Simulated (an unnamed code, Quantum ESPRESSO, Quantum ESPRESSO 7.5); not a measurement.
## Complex bands of TlBr, caesium chloride type, lattice constant set to 4.118 Å

Aim: how fast states decay in the gap of TlBr, caesium chloride type, lattice constant set to 4.118 Å.

Program: Quantum ESPRESSO 7.5. Level of theory: plane-wave DFT, LDA, GBRV ultrasoft pseudopotentials (cross-check by the unnamed code with PAW datasets). Results are calculated unless marked as measured.

Report form: the programs' logs are mostly left out.

## 1. Set-up

The structure is cubic, space group Pm-3m (No. 221). The conventional cell has a = 4.118 Å, b = 4.118 Å, c = 4.118 Å, α = 90.00°, β = 90.00°, γ = 90.00°. Tl has 8 Br at 3.57 Å nearest. Nearest to Br lie 8 Tl at 3.57 Å. Farther neighbours and most contacts between anions are not listed.

## 2. Self-consistent run

pwcond needs a cell whose third axis lies along the current and stands perpendicular to the other two.

scf.in reads:

```
&control
  prefix = 'scf'
  outdir = './out'
  pseudo_dir = './pseudo'
  calculation = 'scf'
  tprnfor = .true.
/
&system
  ibrav = 0
  nat = 2
  ntyp = 2
  ecutwfc = 40
  ecutrho = 200
  occupations = 'fixed'
  nbnd = 14
/
&electrons
  conv_thr = 1e-09
  mixing_beta = 0.6
  electron_maxstep = 120
/
ATOMIC_SPECIES
  Tl  204.3800  tl_lda_v1.2.uspp.F.UPF
  Br  79.9040  br_lda_v1.4.uspp.F.UPF
CELL_PARAMETERS angstrom
  4.11800000000000 0.00000000000000 0.00000000000000
  0.00000000000000 4.11800000000000 0.00000000000000
  0.00000000000000 0.00000000000000 4.11800000000000
ATOMIC_POSITIONS crystal
  Tl  0.000000000000 0.000000000000 0.000000000000
  Br  0.500000000000 0.500000000000 0.500000000000
K_POINTS automatic
  6 6 6 0 0 0
```

Run with:

```bash
$ OMP_NUM_THREADS=1 mpirun -n 2 pw.x -nk 2 -in scf.in > scf.out
```

It took 5.2 s on 2 MPI ranks of Intel Xeon Platinum 8488C (Sapphire Rapids), shared host; peak memory 0.2 GiB.

Read from the output:

```
free energy                          : -2605.7289 eV
valence top, on the run's zero       : 3.618 eV
conduction bottom, on the run's zero : 5.521 eV
gap by band count                    : 1.903 eV
```

The program's own clock; routines nest. Time by routine:

```
  routine  wall time (s)  calls
    PWSCF           4.54      1
electrons           3.19      1
  c_bands           1.96     10
  cegterg            1.7    100
    h_psi           1.41    454
 vloc_psi            1.2    454
     fftw           1.16   9072
 init_run            1.1      1
 sum_band           0.81     10
   hinit0           0.47      1
     newd           0.43     10
      fft           0.29     63
  potinit           0.28      1
  wfcinit           0.26      1
```

The run needed 9 iterations to bring the estimated error under 1e-09 Ry.

## 3. Complex band structure

ikind = 0 solves one period of the crystal for all kz, real and complex, at each energy and k across. ewind and epsproj trim the two-dimensional plane-wave basis; nz1 sets the subslabs.

cbs.in reads:

```
&inputcond
  outdir = './out'
  prefixl = 'scf'
  band_file = 'cbs'
  ikind = 0
  ewind = 4.0
  epsproj = 1e-05
  nz1 = 7
  energy0 = 7.44
  denergy = -0.24
/
4
  0.00000000 0.00000000 1.00000000
  0.50000000 0.00000000 1.00000000
  0.50000000 0.50000000 1.00000000
  0.25000000 0.00000000 1.00000000
40
```

Run with:

```bash
$ OMP_NUM_THREADS=1 mpirun -n 2 pwcond.x -in cbs.in > cbs.out
```

The job ended after 82 s (2 MPI ranks; peak memory 0.17 GiB; 2.7 min of CPU time).

This step gave:

| Property | Result |
| --- | --- |
| peak of the smallest κ at the zone centre | 0.172 Å⁻¹ |
| energy of the peak at the zone centre | 0.72 eV |
| peak of the smallest κ at (1/2, 0) | 0.192 Å⁻¹ |
| peak of the smallest κ at (1/2, 1/2) | 0.328 Å⁻¹ |
| peak of the smallest κ at (1/4, 0) | 0.401 Å⁻¹ |

K across = (0, 0) in the cell's reciprocal vectors; values within 0.0025 1/Å of each other count once, columns are sorted by size at each energy, a dash where no further value was kept. Im kz of the slowest decaying states against energy, zero at the highest filled level of the SCF mesh:

```csv
energy (eV),decay 1 (Å⁻¹),decay 2 (Å⁻¹),decay 3 (Å⁻¹)
-1.92,0.504,0.671,1.50
-1.44,0.429,0.527,1.49
-0.96,0.231,0.278,1.46
-0.48,0.446,1.44,1.51
-0.24,0.297,0.475,1.42
0.00,0.012,0.399,0.494
0.24,0.129,0.46,0.507
0.72,0.172,0.523,0.53
1.20,0.159,0.529,0.565
1.68,0.1,0.53,0.579
2.16,0.526,0.58,1.28
2.64,0.518,0.57,1.25
2.88,0.513,0.561,1.23
3.36,0.499,0.534,1.16
3.84,0.482,0.497,1.08
4.32,0.445,0.461,0.991
4.80,0.372,0.436,0.9
5.28,0.254,0.408,0.801
5.76,0.374,0.689,1.00
6.00,0.356,0.626,0.977
6.48,0.314,0.476,0.926
6.96,0.031,0.211,0.242
7.44,0.227,0.365,0.801
```

K across = (0, 0) in the cell's reciprocal vectors. Re kz of states that move upwards against energy, zero at the highest filled level of the SCF mesh:

| energy (eV) | channel 1 (Å⁻¹) | channel 2 (Å⁻¹) | channel 3 (Å⁻¹) |
| --- | --- | --- | --- |
| -1.92 | - | - | - |
| -1.68 | - | - | - |
| -1.44 | - | - | - |
| -1.20 | - | - | - |
| -0.96 | - | - | - |
| -0.72 | 0.323 | 0.323 | 0.338 |
| -0.48 | 0.486 | 0.639 | 0.639 |
| -0.24 | 0.596 | - | - |
| 0.00 | - | - | - |
| 0.24 | - | - | - |
| 0.72 | - | - | - |
| 0.96 | - | - | - |
| 1.20 | - | - | - |
| 1.44 | - | - | - |
| 1.68 | - | - | - |
| 1.92 | -0.735 | - | - |
| 2.16 | -0.647 | - | - |
| 2.40 | -0.596 | - | - |
| 2.64 | -0.554 | - | - |
| 2.88 | -0.516 | - | - |
| 3.12 | -0.481 | - | - |
| 3.36 | -0.448 | - | - |
| 3.60 | -0.417 | - | - |
| 3.84 | -0.386 | - | - |
| 4.08 | -0.356 | - | - |
| 4.32 | -0.327 | - | - |
| 4.56 | -0.298 | - | - |
| 4.80 | -0.270 | - | - |
| 5.28 | -0.213 | - | - |
| 5.52 | -0.185 | - | - |
| 5.76 | -0.589 | -0.589 | -0.156 |
| 6.00 | -0.463 | -0.463 | -0.126 |
| 6.24 | -0.358 | -0.358 | -0.0948 |
| 6.48 | -0.247 | -0.247 | -0.0604 |
| 6.72 | -0.0691 | -0.0691 | -0.0135 |
| 6.96 | - | - | - |
| 7.20 | 0.0320 | 0.166 | - |
| 7.44 | 0.0836 | 0.341 | - |

K across = (1/2, 0) in the cell's reciprocal vectors; values within 0.0025 1/Å of each other count once, columns are sorted by size at each energy, a dash where no further value was kept. Im kz of the slowest decaying states against energy, zero at the highest filled level of the SCF mesh:

| energy (eV) | decay 1 (Å⁻¹) | decay 2 (Å⁻¹) | decay 3 (Å⁻¹) |
| --- | --- | --- | --- |
| -1.92 | 1.14 | 1.15 | 1.18 |
| -1.68 | 1.11 | 1.13 | 1.14 |
| -1.20 | 0.951 | 1.09 | 1.11 |
| -0.96 | 0.84 | 1.08 | 1.10 |
| -0.72 | 0.679 | 1.06 | 1.08 |
| -0.24 | 0.114 | 0.482 | 1.02 |
| 0.00 | 0.008 | 0.155 | 0.679 |
| 0.24 | 0.177 | 0.183 | 0.771 |
| 0.72 | 0.192 | 0.314 | 0.863 |
| 0.96 | 0.187 | 0.362 | 0.888 |
| 1.20 | 0.174 | 0.407 | 0.906 |
| 1.68 | 0.112 | 0.496 | 0.864 |
| 1.92 | 0.549 | 0.842 | 0.873 |
| 2.16 | 0.626 | 0.82 | 0.848 |
| 2.64 | 0.711 | 0.776 | 0.796 |
| 2.88 | 0.685 | 0.754 | 0.767 |
| 3.36 | 0.626 | 0.705 | 0.711 |
| 3.60 | 0.593 | 0.67 | 0.689 |
| 3.84 | 0.555 | 0.633 | 0.668 |
| 4.32 | 0.453 | 0.549 | 0.626 |
| 4.56 | 0.236 | 0.48 | 0.499 |
| 4.80 | 0.105 | 0.443 | 0.564 |
| 5.28 | 0.184 | 0.29 | 0.544 |
| 5.52 | 0.159 | 0.202 | 0.522 |
| 5.76 | 0.114 | 0.213 | 0.5 |
| 6.24 | 0.206 | 0.215 | 0.454 |
| 6.48 | 0.208 | 0.227 | 0.428 |
| 6.72 | 0.195 | 0.241 | 0.401 |
| 7.20 | 0.142 | 0.161 | 0.254 |
| 7.44 | 0.088 | 0.207 | 0.256 |

K across = (1/2, 1/2) in the cell's reciprocal vectors; values within 0.0025 1/Å of each other count once, columns are sorted by size at each energy, a dash where no further value was kept. Im kz of the slowest decaying states against energy, zero at the highest filled level of the SCF mesh:

| energy (eV) | decay 1 (Å⁻¹) | decay 2 (Å⁻¹) | decay 3 (Å⁻¹) |
| --- | --- | --- | --- |
| -1.92 | 0.344 | 0.348 | 1.59 |
| -1.68 | 0.254 | 0.36 | 1.58 |
| -1.44 | 0.057 | 0.37 | 1.57 |
| -1.20 | 0.196 | 0.376 | 1.56 |
| -0.96 | 0.262 | 0.378 | 1.55 |
| -0.72 | 0.3 | 0.377 | 1.54 |
| -0.48 | 0.324 | 0.372 | 1.53 |
| -0.24 | 0.146 | 0.339 | 0.366 |
| 0.00 | 0.236 | 0.346 | 0.357 |
| 0.24 | 0.29 | 0.345 | 1.50 |
| 0.72 | 0.315 | 0.334 | 0.356 |
| 0.96 | 0.295 | 0.32 | 0.378 |
| 1.20 | 0.273 | 0.302 | 0.395 |
| 1.44 | 0.246 | 0.277 | 0.408 |
| 1.68 | 0.214 | 0.244 | 0.418 |
| 1.92 | 0.173 | 0.201 | 0.425 |
| 2.16 | 0.115 | 0.136 | 0.431 |
| 2.40 | 0.434 | 1.39 | 1.57 |
| 2.64 | 0.436 | 1.38 | 1.56 |
| 2.88 | 0.436 | 1.36 | 1.56 |
| 3.12 | 0.434 | 1.35 | 1.55 |
| 3.36 | 0.431 | 1.33 | 1.54 |
| 3.60 | 0.427 | 1.32 | 1.54 |
| 3.84 | 0.422 | 1.30 | 1.53 |
| 4.08 | 0.415 | 1.29 | 1.52 |
| 4.32 | 0.407 | 1.27 | 1.51 |
| 4.56 | 0.398 | 1.26 | 1.50 |
| 4.80 | 0.119 | 0.387 | 1.24 |
| 5.28 | 0.22 | 0.362 | 1.21 |
| 5.52 | 0.249 | 0.347 | 1.19 |
| 5.76 | 0.273 | 0.33 | 1.17 |
| 6.00 | 0.291 | 0.311 | 1.15 |
| 6.24 | 0.289 | 0.306 | 1.14 |
| 6.48 | 0.265 | 0.318 | 1.12 |
| 6.72 | 0.236 | 0.327 | 1.10 |
| 6.96 | 0.026 | 0.202 | 0.333 |
| 7.20 | 0.07 | 0.159 | 0.338 |
| 7.44 | 0.091 | 0.094 | 0.34 |

K across = (1/4, 0) in the cell's reciprocal vectors; values within 0.0025 1/Å of each other count once, columns are sorted by size at each energy, a dash where no further value was kept. The Im kz of the slowest decaying states by energy, zero at the highest filled level of the SCF mesh:

```
energy (eV)  decay 1 (Å⁻¹)  decay 2 (Å⁻¹)  decay 3 (Å⁻¹)
      -1.92          0.174          0.805           1.06
      -1.68          0.748           1.04           1.42
      -1.44          0.102          0.679           1.01
      -1.20          0.111          0.592          0.981
      -0.96          0.046          0.466          0.951
      -0.72          0.209          0.919           1.35
      -0.48          0.885           1.33           1.44
      -0.24          0.341          0.849           1.32
       0.00          0.169          0.477           0.81
       0.24          0.247          0.553          0.771
       0.72          0.339          0.639          0.689
       0.96          0.367           0.65          0.665
       1.20          0.386          0.616          0.683
       1.44          0.397          0.587          0.697
       1.68          0.401          0.563          0.706
       1.92          0.397          0.541          0.712
       2.16          0.387          0.521          0.715
       2.40           0.37          0.501          0.715
       2.64          0.345          0.481          0.713
       2.88          0.309          0.458          0.709
       3.12          0.248          0.432          0.703
       3.36          0.244            0.4          0.694
       3.60          0.321          0.353          0.684
       3.84          0.254          0.342          0.671
       4.08          0.239          0.343          0.657
       4.32          0.271          0.327           0.64
       4.56          0.285          0.288           0.62
       4.80          0.194          0.289          0.597
       5.28           0.36          0.536          0.673
       5.52          0.406          0.493          0.628
       5.76          0.432          0.435          0.561
       6.00           0.32          0.439          0.455
       6.24          0.047          0.219          0.466
       6.48          0.096          0.407          0.472
       6.72          0.113          0.444          0.462
       6.96          0.115          0.412          0.468
       7.20          0.101          0.382          0.459
       7.44          0.056          0.352          0.447
```

The program's own clock; routines nest. Time by routine:

```
     routine  wall time (s)  calls
      PWCOND          80.92      1
scatter_forw          48.91    160
      compbs          30.27    160
    compbs_2          28.72    160
       local           0.96      4
        init           0.75      1
       poten           0.14      1
```

## 4. Complex band structure, with ewind = 2.0 and epsproj = 0.001

A sensitivity test on the input.

cbs.w.in, as its differences from the input of step 3:

```diff
@@ -3,6 +3,6 @@
   prefixl = 'scf'
-  band_file = 'cbs'
+  band_file = 'cbs.w'
   ikind = 0
-  ewind = 4.0
-  epsproj = 1e-05
+  ewind = 2.0
+  epsproj = 0.001
   nz1 = 7
```

Run with:

```bash
$ OMP_NUM_THREADS=1 mpirun -n 2 pwcond.x -in cbs.w.in > cbs.w.out
```

Run time: 29 s. Hardware: 2 MPI ranks; peak memory 0.17 GiB; 57 s of CPU time.

The changed values were drawn from a wide range, not chosen for quality; the comparison shows what they did here together.

Beside the run it was changed from:

```
                                       quantity  this run  unchanged run  difference
peak of the smallest κ at the zone centre (Å⁻¹)     0.172          0.172           0
       peak of the smallest κ at (1/2, 0) (Å⁻¹)     0.192          0.192           0
     peak of the smallest κ at (1/2, 1/2) (Å⁻¹)     0.327          0.328     -0.0010
                                  wall time (s)        29             82
```

The physical values in this table move by up to 0.3 %.

(Part 1 of 2 ends here.)

[Logs are printed without paths, hosts, clocks, repeated set-up lines and the standing remarks that a program may print on its own settings, such as how far it seeks lower states.]

[Hosts, paths, dates, database ids (printed as entryN), source tags and the programs' standing remarks are cut or masked in the printed files.]

[Maps of the electrostatic potential energy from the unnamed code leave out the sawtooth potential of an applied field or a dipole correction, so their vacuum need not be flat; planar profiles and work functions include it.]
